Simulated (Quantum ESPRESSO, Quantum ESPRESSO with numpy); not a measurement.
Entries from a set of simulations; values are calculated unless marked as measured.

```
! title: Band extrema and thermoelectric coefficients of Ca2SeO (invented, started as CuAu-ordered zincblende)
! method: DFT PBEsol, scalar-relativistic, plane waves, GBRV ultrasoft pseudopotentials
! program: Quantum ESPRESSO 7.5 and Quantum ESPRESSO with numpy post-processing
! settings of one run: cutoff 45 Ry, 6×6×4 k-mesh, fixed occupations, SCF threshold 1.00e-11 Ry
! cost: 6 runs, 11 min in all on 4 MPI ranks of Intel Xeon Platinum 8375C at 2.90GHz (Ice Lake), shared host (the runs of this entry)
! notes: The structure was built from a prototype and need not be the compound’s stable phase. Semilocal functionals usually give gaps that are too small, and light masses that are too light along with them. Spin–orbit coupling is left out, which can shift and split bands of the heavier elements. The structure was built on a prototype and is not known to exist; its stability against other structures was not tested.
! gap: 1.829 eV, direct
! valence-band maximum: Γ
! conduction-band minimum: Γ
! electron masses (mₑ): 0.177, 0.739, 0.739
! hole masses (mₑ): 0.295, 1.05, 1.05
! Seebeck coefficient at 300 K, n-type 1e19 cm⁻³ (x, y, z): -205, -205, -204 µV/K
! Seebeck coefficient at 300 K, p-type 1e19 cm⁻³ (x, y, z): 288, 288, 255 µV/K
CELL_PARAMETERS angstrom
4.56927 0.00000 0.00000
0.00000 4.56927 0.00000
0.00000 0.00000 3.94750
ATOMIC_POSITIONS crystal
O 0.00000 0.00000 0.00000
Se 0.50000 0.50000 0.50000
Ca 0.00000 0.50000 0.99999
Ca 0.50000 0.00000 0.00001
```

[Launcher and loader lines and one remark on files are left out of these logs.]

[Logs are printed without paths, hosts, clocks, repeated set-up lines and the standing remarks that a program may print on its own settings, such as how far it seeks lower states.]

[Hosts, paths, dates, database ids (printed as entryN), source tags and the programs' standing remarks are cut or masked in the printed files.]
